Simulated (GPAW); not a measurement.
# Ti chain with one Pd atom in line: current against bias, fitted and tested on a withheld row

System: Ti chain with one Pd atom in line, 16 Ti and 1 Pd in the cell. Cell as run: a = 9.000, b = 9.000, c = 39.181 Å, angles 90.0, 90.0, 90.0°, 17 atoms. From the study “Geometry or basis: what sets the conductance of a Ti chain with one Pd atom in line”.

Method: GPAW LCAO, PAW setups; relaxation of the junction within the symmetry of its start, lead ends held; GPAW LCAO, PAW setups; Landauer transmission from Green's functions with principal layers (ASE), zero bias (GPAW 26.7.0). Settings shared by all rows: DZP basis, PBE, grid spacing 0.2 Å, smearing width 0.1 eV, energies (-2, 2, 0.025) eV, broadening 0.0001 eV, 1×1×2 SCF mesh, 10 k-points along the leads, period 11.5 Å, temperature 300 K. The leads kept an estimated spacing and the cell its length, so the junction may be under some tension or compression. The geometry comes from the orbital basis, which tends to overbind, and kept the symmetry of the start, so a structure of lower symmetry may lie lower. The run had no spin polarisation, so a magnetic state, which chains and small molecules with open shells often have, wasn't tested. The currents use the zero-bias T(E) throughout, which holds only while the bias is small against the distance to the nearest feature.

Current through one cell, from the zero-bias transmission. not self-consistent under bias; the bias window is split evenly.

Computed values, one withheld:

```csv
bias (V),current (μA)
0.1,11.2
0.2,22.5
0.5,56.6
1,112.7
1.5,?
2,227.2
```

**Question.** Choose a law, fit it, and give the withheld current (bias = 1.5 V).

**Law.** With a transmission fixed at zero bias and a window split evenly, the current is odd in the bias: the first term is the conductance and the next ones follow the change of the transmission across the window. In symbols, I = c1 V + c3 V³ + c5 V⁵, with current in μA.

**Fit.** Least squares on 5 rows gives c1 = 113.144, c3 = -0.6107 and c5 = 0.1812.

```csv
bias (V),computed,fit,computed − fit
0.1,11.2,11.31,-0.11
0.2,22.5,22.62,-0.12
0.5,56.6,56.50,0.10
1,112.7,112.71,-0.01
2,227.2,227.20,0.00
```

In this fit the linear term is a conductance of 1.46 G₀ (G₀ = 77.48 μS).

**Prediction.** At bias = 1.5 V the law predicts 169.03 μA. The computed value is 170.4 μA, 1.37 above the prediction (0.8 % of it). The row lies between fitted rows, so this is an interpolation. The miss is 16 times the rms residual of the fit, 0.09.

The run (GPAW, transmission, PBE, LCAO, Ti16Pd, 17 atoms, k-mesh 1×1×2, basis dzp, transverse mesh 1×1) took 4.2 min on 1 thread of Arm Neoverse V2, shared host.

[Logs are printed without paths, hosts, clocks, repeated set-up lines and the standing remarks that a program may print on its own settings, such as how far it seeks lower states.]

[Hosts, paths, dates, database ids (printed as entryN), source tags and the programs' standing remarks are cut or masked in the printed files.]
